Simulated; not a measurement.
# ZrPbO3 in I4/mcm, a phase reached by a soft mode: following an unstable mode, part 2 of 3

Which phase does ZrPbO3 in I4/mcm, a phase reached by a soft mode fall into along its unstable mode, and how much energy does it gain?

DFT LDA, scalar-relativistic, plane waves, PAW; PAW set soft_1.

So far. Step 4 (The mode frozen in, largest atomic shift 0.22 Å): The run ends at a pressure of -0.29 GPa, with forces up to 0.25 eV/Å.

The structure was built from a prototype and need not be the compound's stable phase.

## (5) Energy along the mode, all amplitudes (two of the runs are shown above)

An imaginary frequency means negative curvature, so the energy should fall and then rise again as anharmonic terms take over.

This step gave:

- depth at the lowest point sampled: 3.524 meV/atom
- largest atomic shift at that point: 0.22 Å

The energy from the parent by largest atomic shift:

| largest atomic shift (Å) | energy from the parent (meV/atom) |
| --- | --- |
| 0.000 | 0 |
| 0.040 | -0.18 |
| 0.080 | -0.692 |
| 0.140 | -1.90 |
| 0.220 | -3.52 |
| 0.320 | -3.14 |
| 0.450 | 8.28 |

Displacement at unit largest shift by atom:

| atom | x (Å) | y (Å) | z (Å) | size |
| --- | --- | --- | --- | --- |
| Pb1 | 0.113 | -0.113 | 0.000 | 0.160 |
| Pb2 | -0.113 | 0.113 | 0.000 | 0.160 |
| Zr3 | 0.000 | 0.000 | 0.000 | 0.000 |
| Zr4 | 0.000 | 0.000 | 0.000 | 0.000 |
| O5 | 0.000 | 0.000 | 0.000 | 0.000 |
| O6 | 0.000 | 0.000 | 0.000 | 0.000 |
| O7 | -0.707 | -0.707 | 0.000 | 1.000 |
| O8 | 0.707 | 0.707 | 0.000 | 1.000 |
| O9 | 0.000 | 0.000 | -0.758 | 0.758 |
| O10 | 0.000 | 0.000 | 0.758 | 0.758 |

The lowest of the steps tried is at 0.22 Å, 3.52 meV/atom below the parent; the bottom of the well need not coincide with a step.

## (6) Relaxing from the distorted cell

Starting from the lowest point found, all atoms and the cell are let go, so that strain and other modes of the same symmetry can join in.

input.yaml reads:

```yaml
crystal:
  lattice:
    - [-2.8601501843, 2.8601501843, 4.1517477486]
    - [2.8601501843, -2.8601501843, 4.1517477486]
    - [2.8601501843, 2.8601501843, -4.1517477486]
  atoms:
    - { symbol: Pb, position: [0.7456366272, 0.2543633728, 0.5] }
    - { symbol: Pb, position: [0.2543633728, 0.7456366272, 0.5] }
    - { symbol: Zr, position: [0.0, 0.0, 0.0] }
    - { symbol: Zr, position: [0.5, 0.5, 0.0] }
    - { symbol: O, position: [0.6919149184, 0.1919149184, 0.8838298368] }
    - { symbol: O, position: [0.3080850816, 0.8080850816, 0.1161701633] }
    - { symbol: O, position: [0.7228050134, 0.7228050134, -0.0543899732] }
    - { symbol: O, position: [0.2771949866, 0.2771949866, 0.0543899732] }
    - { symbol: O, position: [0.1718326976, 0.2880028608, 0.5] }
    - { symbol: O, position: [0.8281673024, 0.7119971392, 0.5] }
kpoints:
  mp_grid: { grid: [8, 8, 8] }
hamiltonian:
  xc: lda
  pseudopotentials: { kind: paw, paw: { folder: soft_1 }, xc_functional: pbe }
scf:
  occupations: { method: fixed }
output:
  forces: true
  stress: true
  eigenvalues: true
relax:
  adjacent_minimum: "off"
  f_tol: 0.002
  max_steps: 120
  cell: { stress_tol: 0.03 }
```

The run is started by

```bash
dft run input.yaml --threads 4 --pin off --max-ram 16384MiB --backend cpu --events-out ev --progress --plain --runs-dir out
```

Numbers of over 12 decimals in the logs are rounded to 6 here.

What it wrote:

```text
[...]
Crystal: 10 atoms, lattice volume = 135.853 Å³
Basis set: ecut = 420 eV, 2677 PW (Γ)
Bands: 54, of which v1, the nominal top of the filled ones, is band 44 counted from 1 (43 counted from 0)
Symmetry: 4 space group operations
[...]
k-points: 150 of 512
[...]
SCF iter   1: F=—  HF=-34707.199940 eV  |F-HF|=—  |Δ(HF+E_count)|=         —  Δρ=5.35e-2  dr2=6.29e0  ethr=3.10e-3  ⟨swp⟩=4.9  Hψ=25945  notcnv=0  defer=1072
[...]
SCF iter   9: F=-34704.995416 eV  HF=-34704.995416 eV  |F-HF|=3.39e-8  |Δ(HF+E_count)|=   2.67e-8  Δρ=5.85e-6  dr2=4.70e-8  ethr=1.14e-10  ⟨swp⟩=13.1  Hψ=47823  notcnv=0
SCF 1 converged in 9 iterations: F = -34704.995416 eV  dr2 = 4.70e-8
[...]
relax step   1: F+E_penalty+E_count = -34704.99541641 eV  Δ(F+E_penalty+E_count) = +0.000e0 eV  max|allowed force component| = 1.664e-1 eV/Å  Δτ_max = 0.0000 Å  P = -0.287 GPa  Ω = 135.853 Å³  (9 SCF iters, dr2 threshold 1.00e-7 eV, accepted)
Crystal: 10 atoms, lattice volume = 135.825 Å³
Basis set: ecut = 420 eV, 2689 PW (Γ)
[...]
iter 1 solved again at ethr=1.08e-5 eV; its pass at ethr=3.10e-3 eV (dr2=9.54e-3 eV) is discarded
[...]
SCF iter   7: F=-34705.000949 eV  HF=-34705.000949 eV  |F-HF|=3.99e-9  |Δ(HF+E_count)|=   2.83e-7  Δρ=5.31e-6  dr2=4.37e-8  ethr=1.14e-9  ⟨swp⟩=5.0  Hψ=26620  notcnv=0
SCF 2 converged in 7 iterations: F = -34705.000949 eV  dr2 = 4.37e-8
relax step   2: F+E_penalty+E_count = -34705.00094938 eV  Δ(F+E_penalty+E_count) = -5.533e-3 eV  max|allowed force component| = 2.246e-1 eV/Å  Δτ_max = 0.0904 Å  P = +0.204 GPa  Ω = 135.825 Å³  energy of the carried Pulay correction = +7.767e-5 eV  (7 SCF iters, dr2 threshold 1.00e-6 eV, accepted)
Crystal: 10 atoms, lattice volume = 135.929 Å³
[...]
SCF iter   5: F=-34705.023095 eV  HF=-34705.023095 eV  |F-HF|=6.01e-7  |Δ(HF+E_count)|=   1.64e-6  Δρ=2.70e-5  dr2=8.51e-7  ethr=1.14e-9  ⟨swp⟩=12.3  Hψ=54033  notcnv=0
SCF 3 converged in 5 iterations: F = -34705.023095 eV  dr2 = 8.51e-7
[...]
relax step   3: F+E_penalty+E_count = -34705.02309461 eV  Δ(F+E_penalty+E_count) = -2.215e-2 eV  max|allowed force component| = 1.112e-1 eV/Å  Δτ_max = 0.0339 Å  P = -0.033 GPa  Ω = 135.929 Å³  energy of the carried Pulay correction = -2.127e-4 eV  (5 SCF iters, dr2 threshold 1.00e-6 eV, accepted)
[...]
relax step   4: F+E_penalty+E_count = -34705.04614334 eV  Δ(F+E_penalty+E_count) = -2.305e-2 eV  max|allowed force component| = 7.455e-2 eV/Å  Δτ_max = 0.1514 Å  P = -0.107 GPa  Ω = 135.948 Å³  energy of the carried Pulay correction = -2.630e-4 eV  (7 SCF iters, dr2 threshold 7.72e-7 eV, accepted)
[...]
relax step   5: F+E_penalty+E_count = -34705.05726026 eV  Δ(F+E_penalty+E_count) = -1.112e-2 eV  max|allowed force component| = 5.091e-3 eV/Å  Δτ_max = 0.0385 Å  P = +0.138 GPa  Ω = 135.877 Å³  energy of the carried Pulay correction = -6.584e-5 eV  (5 SCF iters, dr2 threshold 1.00e-6 eV, accepted)
[...]
relax step   6: F+E_penalty+E_count = -34705.05671518 eV  Δ(F+E_penalty+E_count) = +5.451e-4 eV  max|allowed force component| = 1.053e-3 eV/Å  Δτ_max = 0.0074 Å  P = -0.137 GPa  Ω = 136.102 Å³  energy of the carried Pulay correction = -6.922e-4 eV  (6 SCF iters, dr2 threshold 1.05e-7 eV, accepted)
[...]
relax step   7: F+E_penalty+E_count = -34705.05704413 eV  Δ(F+E_penalty+E_count) = -3.289e-4 eV  max|allowed force component| = 3.176e-4 eV/Å  Δτ_max = 0.0006 Å  P = -0.002 GPa  Ω = 136.004 Å³  energy of the carried Pulay correction = -4.194e-4 eV  (5 SCF iters, dr2 threshold 1.04e-7 eV, accepted)
[...]
relax step   8: F+E_penalty+E_count = -34705.05832054 eV  Δ(F+E_penalty+E_count) = -1.276e-3 eV  max|allowed force component| = 4.642e-4 eV/Å  Δτ_max = 0.0000 Å  P = +0.008 GPa  Ω = 136.004 Å³  stress off target by 8.44e-2 GPa  SCF on the basis re-selected at this cell (its energy is not comparable with the rows above)  (7 SCF iters)
[...]
relax step   9: F+E_penalty+E_count = -34705.05834727 eV  Δ(F+E_penalty+E_count) = -2.674e-5 eV  max|allowed force component| = 4.546e-4 eV/Å  Δτ_max = 0.0029 Å  P = -0.001 GPa  Ω = 136.007 Å³  energy of the carried Pulay correction = -8.992e-6 eV  (5 SCF iters, dr2 threshold 1.78e-8 eV, accepted)
[...]
SCF iter   5: F=-34705.058323 eV  HF=-34705.058323 eV  |F-HF|=7.28e-12  |Δ(HF+E_count)|=  1.46e-11  Δρ=7.66e-8  dr2=8.09e-12  ethr=1.00e-12  ⟨swp⟩=11.2  Hψ=40214  notcnv=0
SCF 10 converged in 5 iterations: F = -34705.058323 eV  dr2 = 8.09e-12
relax step  10: F+E_penalty+E_count = -34705.05832329 eV  Δ(F+E_penalty+E_count) = +2.399e-5 eV  max|allowed force component| = 4.526e-4 eV/Å  Δτ_max = 0.0000 Å  P = -0.001 GPa  Ω = 136.007 Å³  stress off target by 7.23e-3 GPa  SCF on the basis re-selected at this cell (its energy is not comparable with the rows above)  (5 SCF iters)
basis re-selected at this cell: Δ(F+E_penalty+E_count) = +2.399e-5 eV, ΔP = +0.000 GPa vs the last step (what re-selecting the basis moved, of the pressure what is left beyond the Pulay correction that the steps carried, after the strain that the cell walked since its last selection, with what the two solves' SCF thresholds leave and, on support functions, any second-order correction that the steps lacked; it is no m [...]
SCF converged after 5 iterations
Free energy (F): -34705.058323 eV
[...]
Internal energy: -34705.058323 eV  (E = F + TS)
E sigma→0 (E₀):  -34705.058323 eV
Fermi energy:    10.558057 eV
[...]
--- Forces (eV/Å), atoms counted from 1 ---
  atom   1  Pb     0.00013075    -0.00013075    -0.00045261
  atom   2  Pb    -0.00013075     0.00013075     0.00045261
  atom   3  Zr    -0.00000000     0.00000000     0.00000000
  atom   4  Zr     0.00000000     0.00000000     0.00000000
  atom   5  O      0.00000592     0.00000592     0.00000000
  atom   6  O     -0.00000592    -0.00000592    -0.00000000
  atom   7  O     -0.00011839    -0.00011839    -0.00000000
  atom   8  O      0.00011839     0.00011839     0.00000000
  atom   9  O     -0.00026399     0.00026399    -0.00003857
  atom  10  O      0.00026399    -0.00026399     0.00003857
  max |Σ_I F_I| component: 0.00e0 eV/Å
--- Stress (GPa, compression-positive) ---
        0.001691      -0.002003      -0.002096
       -0.002003       0.001691       0.002096
       -0.002096       0.002096      -0.006429
  P = ⅓ Tr σ = -0.0010 GPa (-0.010 kbar)
--- Band table (eV; the first three rows and the last of 150) ---
  k-point 0: bands = [... 40 lower, 9.5793, 9.5997, 9.7328, 9.8270, 13.5492, 13.8162, 13.8445, 16.2095, ... 6 higher]
  k-point 1: bands = [... 40 lower, 9.5653, 9.5907, 9.6287, 9.9140, 13.5470, 14.1132, 14.1280, 15.7540, ... 6 higher]
  k-point 2: bands = [... 40 lower, 9.3373, 9.4383, 9.6296, 9.8476, 13.5445, 14.3960, 14.7195, 14.7286, ... 6 higher]
  k-point 149: bands = [... 40 lower, 9.3450, 9.4005, 9.5229, 10.5581, 13.7228, 13.7799, 14.6640, 14.7398, ... 6 higher]
--- Relaxed structure (8 steps of the walk, 8 accepted, 2 SCFs on fresh bases) ---
  F+E_penalty+E_count = -34705.05832329 eV   max|allowed force component| = 4.526e-4 eV/Å   (the final SCF, on the basis selected at the relaxed cell)
  cell:  # Å, volume = 136.0071 Å³
    - [-2.914491, 2.914491, 4.121704]
    - [2.885297, -2.885297, 4.081480]
    - [2.873358, 2.844164, -4.101592]
  atoms:
    - { symbol: Pb, position: [0.732117, 0.250068, 0.500000] }
    - { symbol: Pb, position: [0.267883, 0.749932, 0.500000] }
    - { symbol: Zr, position: [-1.3001996694032634e-19, 0, -2.4260592824797656e-19] }
    - { symbol: Zr, position: [0.500000, 0.5, 0.0] }
    - { symbol: O, position: [0.702314, 0.202314, 0.904628] }
    - { symbol: O, position: [0.297686, 0.797686, 0.095372] }
    - { symbol: O, position: [0.702408, 0.702408, -0.095185] }
    - { symbol: O, position: [0.297592, 0.297592, 0.095185] }
    - { symbol: O, position: [0.170103, 0.250161, 0.500000] }
    - { symbol: O, position: [0.829897, 0.749839, 0.500000] }
```

Elapsed: 3 min, on 4 threads of Arm Neoverse V1, shared host; peak memory 1 GiB; 12 min of CPU time.

Relaxation path:

| step | energy less that of the first step (eV) | largest force component (eV/Å) | pressure (GPa) | volume (Å³) |
| --- | --- | --- | --- | --- |
| 1 | 0.0000 | 0.1664 | -0.29 | 135.85 |
| 2 | -0.0055 | 0.2246 | 0.20 | 135.82 |
| 3 | -0.0277 | 0.1112 | -0.03 | 135.93 |
| 4 | -0.0507 | 0.0745 | -0.11 | 135.95 |
| 5 | -0.0618 | 0.0051 | 0.14 | 135.88 |
| 6 | -0.0613 | 0.0011 | -0.14 | 136.10 |
| 7 | -0.0616 | 0.0003 | 0.00 | 136.00 |
| 8* | -0.0629 | 0.0005 | 0.01 | 136.00 |
| 9 | -0.0629 | 0.0005 | 0.00 | 136.01 |
| 10* | -0.0629 | 0.0005 | 0.00 | 136.01 |

Relaxation steps marked * repeat the geometry before them on a plane-wave basis chosen anew for their cell, so energy and pressure can jump there.

Forces are held to the 4 operations that the run works with; a distortion that breaks them can't arise in this run.

| cell as run | before | after | change |
| --- | --- | --- | --- |
| a (Å) | 5.796 | 5.829 | +0.6 % |
| b (Å) | 5.796 | 5.771 | -0.4 % |
| c (Å) | 5.796 | 5.759 | -0.6 % |
| α (°) | 120.87 | 120.07 | -0.7 % |
| β (°) | 120.87 | 120.41 | -0.4 % |
| γ (°) | 88.51 | 89.99 | +1.7 % |
| volume (Å³/atom) | 13.59 | 13.60 | +0.1 % |

The atoms that moved most (Å, as changes of fractional coordinates times the final cell):

| atom | dx | dy | dz | length |
| --- | --- | --- | --- | --- |
| O10 | 0.104 | -0.104 | 0.162 | 0.219 |
| O9 | -0.104 | 0.104 | -0.162 | 0.219 |
| O7 | -0.117 | -0.117 | 0.000 | 0.165 |
| O8 | 0.117 | 0.117 | 0.000 | 0.165 |
| O6 | -0.059 | -0.059 | 0.000 | 0.084 |
| O5 | 0.059 | 0.059 | 0.000 | 0.084 |
| Pb1 | 0.027 | -0.027 | -0.073 | 0.083 |
| Pb2 | -0.027 | 0.027 | 0.073 | 0.083 |

This step gave:

| Item | Value |
| --- | --- |
| pressure | -0.001015 GPa |
| gap on the k-mesh | 2.013 eV |
| volume per atom | 13.60 Å³ |

The distorted start has space group C2/m; the relaxation ends in Imma.

## (7) The new phase in its own primitive cell

The relaxed structure is symmetrised, reduced to its primitive cell and relaxed tightly, as its phonons need.

input.yaml, the sections that differ from step 6:

```yaml
crystal:
  lattice:
    - [-2.8856698747, 4.0428980583, 2.9144879001]
    - [2.8856698747, -4.0428980583, 2.9144879001]
    - [2.8856698747, 4.0428980583, -2.9144879001]
  atoms:
    - { symbol: Pb, position: [0.2321165834, 0.9821165834, 0.25] }
    - { symbol: Pb, position: [0.7678834166, 0.0178834166, 0.75] }
    - { symbol: Zr, position: [0.5, 0.5, 0.0] }
    - { symbol: Zr, position: [0.0, 0.5, 0.5] }
    - { symbol: O, position: [0.2023139501, 0.5, 0.2023139501] }
    - { symbol: O, position: [0.7976860499, 0.5, 0.7976860499] }
    - { symbol: O, position: [0.2023139501, 0.0, 0.7023139501] }
    - { symbol: O, position: [0.7976860499, 0.0, 0.2976860499] }
    - { symbol: O, position: [0.6701030284, 0.4201030284, 0.25] }
    - { symbol: O, position: [0.3298969716, 0.5798969716, 0.75] }
relax:
  adjacent_minimum: "off"
  f_tol: 0.001
  max_steps: 60
  cell: { stress_tol: 0.01 }
# kpoints, hamiltonian, scf, output: as in step 6
```

What it wrote:

```text
[...]
Crystal: 10 atoms, lattice volume = 136.007 Å³
Basis set: ecut = 420 eV, 2681 PW (Γ)
Bands: 54, of which v1, the nominal top of the filled ones, is band 44 counted from 1 (43 counted from 0)
Symmetry: 8 space group operations
[...]
k-points: 95 of 512
[...]
- { symbol: Zr, position: [0.500000, 0.500000, 0] }
    - { symbol: Zr, position: [0, 0.500000, 0.500000] }
    - { symbol: O, position: [0.202344, 0.500000, 0.202344] }
    - { symbol: O, position: [0.797656, 0.500000, 0.797656] }
    - { symbol: O, position: [0.202344, 0.0, 0.702344] }
    - { symbol: O, position: [0.797656, -2.7755575615628914e-17, 0.297656] }
    - { symbol: O, position: [0.670094, 0.420094, 0.250000] }
    - { symbol: O, position: [0.329906, 0.579906, 0.75] }
[key lines of the parts left out:]
SCF converged after 5 iterations
Free energy (F): -34705.058313 eV
Fermi energy:    10.558070 eV
P = ⅓ Tr σ = 0.0001 GPa (0.001 kbar)
```

It took 48 s on 4 threads; peak memory 0.82 GiB.

Little changed from the start: no atom moved by 0.005 Å and no cell edge by 0.1 %.

This step gave:

| Property | Result |
| --- | --- |
| pressure | 1.29e-4 GPa |
| direct gap on mesh | 2.154 eV |

The largest force component left is 0.40 meV/Å and the pressure is 0.000 GPa, within the tolerances set. The cell now holds 13.60 Å³/atom.

(Part 2 of 3 ends here.)

[Logs are printed without paths, hosts, clocks, repeated set-up lines and the standing remarks that a program may print on its own settings, such as how far it seeks lower states.]

[Hosts, paths, dates, database ids (printed as entryN), source tags and the programs' standing remarks are cut or masked in the printed files.]
